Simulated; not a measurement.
# Simulated STM of Ti(0001)-(√3×√3)R30°-I, fcc site, part 2 of 2

Wanted: filled- and empty-state images of Ti(0001)-(√3×√3)R30°-I, fcc site.

Plane-wave DFT, PBE-D3(BJ), built-in PAW (the session's first sound run).

So far, work function, upper face (eV): step 2 (relaxation) 3.76; step 3 (band densities for the images) 3.77.

## Step 4: Another functional: hamiltonian.xc = "r2scan"

This step: plane-wave DFT, r2SCAN, built-in PAW; Tersoff-Hamann images, but for the change named below.

The geometry is kept and the functional is r2SCAN; other changes against the main runs: but for the change named below files, cutoff 420 → 500 and no dispersion term, which doesn't act on the electrons.

Contents of input.yaml:

```yaml
crystal:
  lattice:
    - [5.1095498823, 0.0, 0.0]
    - [2.5547749412, 4.425, 0.0]
    - [0.0, 0.0, 26.5561035637]
  atoms:
    - { symbol: Ti, position: [0.0, 0.3333333333, 0.3200770768] }
    - { symbol: Ti, position: [0.3333333333, 0.6666666667, 0.3200770768] }
    - { symbol: Ti, position: [0.6666666667, 0.0, 0.3200770768] }
    - { symbol: Ti, position: [1.7e-09, 0.0, 0.4082790223] }
    - { symbol: Ti, position: [0.3333333333, 0.3333333317, 0.4082790223] }
    - { symbol: Ti, position: [0.666666665, 0.6666666683, 0.4082790223] }
    - { symbol: Ti, position: [0.0023820351, 0.3309512982, 0.4952300752] }
    - { symbol: Ti, position: [0.3333333333, 0.6690487018, 0.4952300752] }
    - { symbol: Ti, position: [0.6642846316, 0.0, 0.4952300752] }
    - { symbol: Ti, position: [-0.0120536782, 0.0, 0.5769451183] }
    - { symbol: Ti, position: [0.3333333333, 0.3453870116, 0.5769451183] }
    - { symbol: Ti, position: [0.6787203449, 0.6546129884, 0.5769451183] }
    - { symbol: I, position: [0.3333333333, 1.0, 0.6606487574] }
kpoints:
  mp_grid: { grid: [12, 12, 1] }
hamiltonian:
  xc: r2scan
scf:
  occupations: { method: fermi_dirac, width: 0.05 }
  convergence: { dr2_threshold: 1.0e-09 }
  n_extra_bands: 26
efield:
  axis: 3
  dipole_correction: true
  ramp_position: 0.97
  ramp_width: 0.06
output:
  band_densities: [{ e_range: [-0.5, 0] }, { e_range: [0, 0.5] }]
  write_potential: true
  write_density: true
  volumetric_format: npy
```

Launch:

```console
> dft run input.yaml --threads 4 --pin off --max-ram 6144MiB --backend cpu --events-out ev --progress --plain --runs-dir out
```

Elapsed: 66 s, on 4 threads of Intel Xeon Platinum 8488C (Sapphire Rapids), shared host; peak memory 3.8 GiB.

Numbers from this step:

| Item | Value |
| --- | --- |
| energy at zero smearing | -37576.7792 eV |
| work function, upper face | 3.781 eV |
| work function, lower face | 4.594 eV |
| dipole along the normal | 0.1016 e·Å |
| decay constant at -0.5 V | 1.194 Å⁻¹ |
| decay constant at +0.5 V | 1.113 Å⁻¹ |
| step between the vacuum levels | -0.8134 eV |

Tip height over the top atom over a1 and a2. Constant current at the density 9.533e-06 e/Å^3, sample bias -0.5 V.

Values in Å, 12 rows by 16 columns, each cell a mean:
```
3.00 3.07 3.12 3.17 3.20 3.22 3.23 3.22 3.18 3.12 3.03 2.93 2.83 2.81 2.85 2.92
2.91 2.97 3.03 3.09 3.14 3.17 3.19 3.20 3.19 3.15 3.08 3.00 2.88 2.82 2.81 2.84
2.82 2.87 2.91 2.97 3.02 3.07 3.11 3.14 3.16 3.14 3.10 3.04 2.94 2.86 2.80 2.79
2.77 2.79 2.81 2.83 2.87 2.92 2.97 3.02 3.07 3.08 3.07 3.04 2.97 2.89 2.82 2.78
2.78 2.79 2.80 2.81 2.81 2.82 2.85 2.89 2.95 2.98 2.99 2.98 2.94 2.89 2.83 2.79
2.81 2.83 2.85 2.86 2.85 2.83 2.81 2.81 2.84 2.87 2.89 2.90 2.89 2.86 2.82 2.80
2.85 2.89 2.93 2.96 2.96 2.93 2.89 2.84 2.80 2.79 2.80 2.81 2.82 2.81 2.80 2.81
2.90 2.96 3.01 3.04 3.05 3.03 2.99 2.93 2.85 2.80 2.78 2.78 2.79 2.80 2.82 2.85
2.97 3.03 3.07 3.11 3.13 3.12 3.08 3.02 2.93 2.85 2.80 2.78 2.80 2.83 2.87 2.91
3.05 3.09 3.13 3.17 3.19 3.18 3.16 3.11 3.02 2.92 2.84 2.80 2.81 2.86 2.92 2.98
3.08 3.13 3.17 3.20 3.22 3.22 3.20 3.16 3.08 2.99 2.89 2.82 2.81 2.86 2.93 3.00
3.07 3.13 3.17 3.20 3.23 3.24 3.23 3.20 3.14 3.06 2.95 2.86 2.80 2.84 2.91 2.98
```
Columns: a1 from 0 to 0.95; rows upwards: a2 from 0 to 0.95.

Tip height over the top atom over a1 and a2. Constant current at the density 1.425e-05 e/Å^3, sample bias +0.5 V.

Ten even steps from '_' (2.63 Å) to '@' (3.36 Å):
```
==++**##%%@@@@@@@@@@%%##**++--..____..--
--==++**##%%@@@@@@@@%%%%##++==::..__..::
::--==++**##%%%%@@@@%%%%##**==--..____..
..::--==++**####%%%%%%####**==--::______
__....::--==++**########****++--::..____
______..::--==++++********++==--::..____
________....::--====++++++++==--::..____
____________....::----======----::..____
________________....::::::--::::....____
__..............______..............____
..::::::--::::....____________________..
::----======----::..________________....
--====++++++++==--::..____________....::
==++++********++==--::..__________..::--
==++**########****++--::..______....::--
++**####%%%%%%####**==--::______..::--==
++**##%%%%@@@@%%%%##**==--..____..::--==
++**##%%@@@@@@@@%%%%##++==::..__..::--==
++**##%%@@@@@@@@@@%%##**++--..____..--==
++**##%%@@@@@@@@@@@@%%##++==::..__..::--
```
Columns: a1 from 0 to 0.95; rows upwards: a2 from 0 to 0.95.

The work function comes to 3.78 eV, +0.01 eV from the first level.

## Step 5: Another functional: hamiltonian.xc = "rpbe"

This step: plane-wave DFT, RPBE, built-in PAW; Tersoff-Hamann images, but for the change named below.

The geometry is kept and the functional is RPBE; other changes against the main runs: but for the change named below files and no dispersion term, which doesn't act on the electrons.

Edit input.yaml of step 4 so:

```diff
@@ -22,3 +22,3 @@
 hamiltonian:
-  xc: r2scan
+  xc: rpbe
 scf:
```

The job ended after 33 s (4 threads; peak memory 2.4 GiB).

This step gave:

| Quantity | Value |
| --- | --- |
| energy at zero smearing | -37567.3917 eV |
| work function, upper face | 3.672 eV |
| work function, lower face | 4.359 eV |
| dipole along the normal | 0.08575 e·Å |
| decay constant at -0.5 V | 1.150 Å⁻¹ |
| decay constant at +0.5 V | 1.047 Å⁻¹ |
| step between the vacuum levels | -0.6863 eV |

Tip height over the top atom over a1 and a2. Constant current at the density 1.473e-05 e/Å^3, sample bias -0.5 V.

Values in Å, 12 rows by 16 columns, each cell a mean:
```
2.98 3.06 3.13 3.18 3.22 3.25 3.26 3.25 3.21 3.15 3.05 2.94 2.84 2.79 2.81 2.88
2.88 2.96 3.04 3.10 3.16 3.20 3.22 3.23 3.21 3.17 3.10 3.00 2.89 2.80 2.77 2.80
2.76 2.82 2.89 2.95 3.01 3.07 3.12 3.15 3.16 3.15 3.11 3.04 2.94 2.84 2.77 2.74
2.72 2.74 2.78 2.83 2.88 2.93 2.99 3.04 3.08 3.09 3.07 3.03 2.96 2.87 2.79 2.73
2.73 2.74 2.76 2.77 2.78 2.80 2.83 2.88 2.93 2.96 2.97 2.96 2.92 2.86 2.80 2.75
2.77 2.80 2.82 2.83 2.82 2.80 2.79 2.79 2.81 2.84 2.86 2.87 2.86 2.83 2.79 2.77
2.84 2.89 2.93 2.95 2.94 2.92 2.87 2.81 2.76 2.75 2.75 2.76 2.77 2.78 2.78 2.80
2.90 2.96 3.01 3.04 3.05 3.02 2.98 2.91 2.82 2.76 2.72 2.72 2.74 2.77 2.80 2.85
2.99 3.05 3.10 3.13 3.15 3.14 3.10 3.03 2.93 2.84 2.76 2.73 2.75 2.80 2.86 2.92
3.05 3.11 3.15 3.19 3.21 3.20 3.17 3.12 3.02 2.92 2.82 2.76 2.77 2.82 2.90 2.97
3.08 3.14 3.19 3.23 3.25 3.25 3.24 3.19 3.11 3.01 2.90 2.81 2.78 2.82 2.90 2.99
3.06 3.13 3.19 3.23 3.26 3.27 3.26 3.23 3.17 3.08 2.97 2.86 2.79 2.80 2.87 2.96
```
Columns: a1 from 0 to 0.944; rows upwards: a2 from 0 to 0.944.

Tip height over the top atom over a1 and a2. Constant current at the density 2.323e-05 e/Å^3, sample bias +0.5 V.

Values in Å, 12 rows by 16 columns, each cell a mean:
```
2.94 3.05 3.14 3.22 3.27 3.31 3.32 3.31 3.26 3.18 3.08 2.94 2.81 2.72 2.73 2.81
2.82 2.93 3.03 3.12 3.19 3.24 3.27 3.28 3.25 3.20 3.11 3.00 2.87 2.75 2.69 2.72
2.68 2.76 2.85 2.94 3.03 3.10 3.16 3.19 3.19 3.16 3.11 3.02 2.91 2.79 2.69 2.65
2.62 2.66 2.71 2.79 2.87 2.94 3.01 3.06 3.09 3.09 3.06 3.00 2.91 2.81 2.71 2.64
2.64 2.65 2.67 2.69 2.72 2.76 2.81 2.86 2.91 2.94 2.94 2.91 2.86 2.79 2.72 2.66
2.70 2.73 2.75 2.75 2.74 2.73 2.72 2.73 2.76 2.79 2.81 2.80 2.78 2.75 2.71 2.70
2.81 2.86 2.90 2.91 2.89 2.86 2.80 2.73 2.68 2.66 2.67 2.68 2.69 2.70 2.72 2.76
2.91 2.97 3.01 3.03 3.03 2.99 2.93 2.85 2.74 2.67 2.63 2.63 2.65 2.70 2.76 2.83
3.01 3.08 3.13 3.16 3.17 3.15 3.10 3.01 2.90 2.78 2.68 2.64 2.66 2.73 2.82 2.91
3.06 3.14 3.20 3.23 3.25 3.24 3.20 3.13 3.02 2.89 2.77 2.69 2.68 2.75 2.85 2.95
3.07 3.16 3.23 3.28 3.31 3.31 3.29 3.24 3.14 3.03 2.89 2.77 2.71 2.75 2.84 2.96
3.04 3.14 3.22 3.28 3.32 3.33 3.32 3.29 3.22 3.11 2.99 2.85 2.74 2.73 2.80 2.91
```
Columns: a1 from 0 to 0.944; rows upwards: a2 from 0 to 0.944.

The work function comes to 3.67 eV, -0.10 eV from the first level.

## Step 6: A changed input

This step: plane-wave DFT, PBE-D3(BJ), built-in PAW; Tersoff-Hamann images.

A run with a changed input: it repeats the earlier run that gave the images with kpoints.mp_grid.grid from [12, 12, 1] to [4, 4, 1]; its output block differs too.

Edit input.yaml of step 5 so:

```diff
@@ -20,5 +20,6 @@
 kpoints:
-  mp_grid: { grid: [12, 12, 1] }
+  mp_grid: { grid: [4, 4, 1] }
 hamiltonian:
-  xc: rpbe
+  xc: pbe
+  dispersion: d3bj
 scf:
```

Run time: 8.6 s. Hardware: 4 threads; peak memory 1.4 GiB.

| quantity | this run | earlier run | difference |
| --- | --- | --- | --- |
| work function, upper face (eV) | 3.776 | 3.774 | 0.0015 |
| work function, lower face (eV) | 4.471 | 4.470 | 7.9e-4 |
| dipole along the normal (e·Å) | 0.08693 | 0.08701 | -8.3e-5 |
| decay constant at -0.5 V (Å⁻¹) | 1.153 | 1.171 | -0.018 |
| corrugation at -0.5 V, setpoint from 3 Å (Å) | 0.5186 | 0.5610 | -0.042 |
| decay constant at +0.5 V (Å⁻¹) | 1.119 | 1.067 | 0.052 |
| corrugation at +0.5 V, setpoint from 3 Å (Å) | 0.7266 | 0.7038 | 0.023 |

What moves beyond 0.01 in its unit (for the dipole 0.5 % and 5e-5 e·Å, for corrugations under 0.1 Å a tenth of their size): decay constant at +0.5 V (+0.0522 Å⁻¹), corrugation at -0.5 V, setpoint from 3 Å (-0.0424 Å), corrugation at +0.5 V, setpoint from 3 Å (+0.0228 Å) and decay constant at -0.5 V (-0.0182 Å⁻¹).

The change shows in the results, which are not taken further.

## Step 7: A changed input

An input spoilt on purpose, to show how the run answers: it repeats the earlier run that gave the images with efield.amplitude to 3.0, and scf.max_iter set to 80; its output block differs too.

Edit input.yaml of step 6 so:

```diff
@@ -20,3 +20,3 @@
 kpoints:
-  mp_grid: { grid: [4, 4, 1] }
+  mp_grid: { grid: [12, 12, 1] }
 hamiltonian:
@@ -28,2 +28,3 @@
   n_extra_bands: 26
+  max_iter: 80
 efield:
@@ -33,2 +34,3 @@
   ramp_width: 0.06
+  amplitude: 3.0
 output:
```

It took 73 s on 4 threads; peak memory 2.3 GiB.

```
                                    quantity  this run  earlier run  difference
               dipole along the normal (e·Å)     4.680      0.08701         4.6
              decay constant at -0.5 V (Å⁻¹)     2.104        1.171        0.93
corrugation at -0.5 V, setpoint from 3 Å (Å)    0.6268       0.5610       0.066
              decay constant at +0.5 V (Å⁻¹)     2.075        1.067         1.0
corrugation at +0.5 V, setpoint from 3 Å (Å)    0.6462       0.7038      -0.058
```

The applied field differs between the two, so the dipoles differ in any case.

Besides the dipole, what moves beyond 0.01 in its unit (for the dipole 0.5 % and 5e-5 e·Å, for corrugations under 0.1 Å a tenth of their size): decay constant at +0.5 V (+1.01 Å⁻¹), decay constant at -0.5 V (+0.933 Å⁻¹), corrugation at -0.5 V, setpoint from 3 Å (+0.0659 Å) and corrugation at +0.5 V, setpoint from 3 Å (-0.0576 Å).

In so strong a field the program warns of density in the ramp of the sawtooth; these numbers are not the system's.

## Step 8: Outcome

```
work function                                                       : 3.77 eV
filled states, sample bias -0.1 V, setpoint the mean density at 3 Å : corrugation 0.38 Å, highest over I
filled states, sample bias -0.1 V, setpoint the mean density at 5 Å : corrugation 0.19 Å, highest over I
filled states, sample bias -0.5 V, setpoint the mean density at 3 Å : corrugation 0.56 Å, highest over I
filled states, sample bias -0.5 V, setpoint the mean density at 5 Å : corrugation 0.21 Å, highest over I
filled states, sample bias -1 V, setpoint the mean density at 3 Å   : corrugation 0.67 Å, highest over I
filled states, sample bias -1 V, setpoint the mean density at 5 Å   : corrugation 0.26 Å, highest over I
empty states, sample bias +0.1 V, setpoint the mean density at 3 Å  : corrugation 0.38 Å, highest over I
empty states, sample bias +0.1 V, setpoint the mean density at 5 Å  : corrugation 0.082 Å, highest over I
empty states, sample bias +0.5 V, setpoint the mean density at 3 Å  : corrugation 0.70 Å, highest over I
empty states, sample bias +0.5 V, setpoint the mean density at 5 Å  : corrugation 0.24 Å, highest over I
empty states, sample bias +1 V, setpoint the mean density at 3 Å    : corrugation 0.76 Å, highest over I
empty states, sample bias +1 V, setpoint the mean density at 5 Å    : corrugation 0.25 Å, highest over I
```

**Reading.** The bright spots lie over I in the filled states and over I in the empty states, with corrugations from 0.082 to 0.76 Å. Between 3 and 5 Å the density falls as exp(−2κz) with κ from 1.00 to 1.19 Å⁻¹, so the current drops by a factor of 7.4 to 11 per ångström. Windows of 0.1 eV or less hold few states of the mesh, so their images are sensitive to sampling. The Tersoff-Hamann model takes an s-wave tip and leaves out forces between tip and sample. The in-plane cell was held at the value typed in, not relaxed. Spin-orbit coupling is left out, which matters for the bands of elements this heavy.

[Logs are printed without paths, hosts, clocks, repeated set-up lines and the standing remarks that a program may print on its own settings, such as how far it seeks lower states.]

[Hosts, paths, dates, database ids (printed as entryN), source tags and the programs' standing remarks are cut or masked in the printed files.]
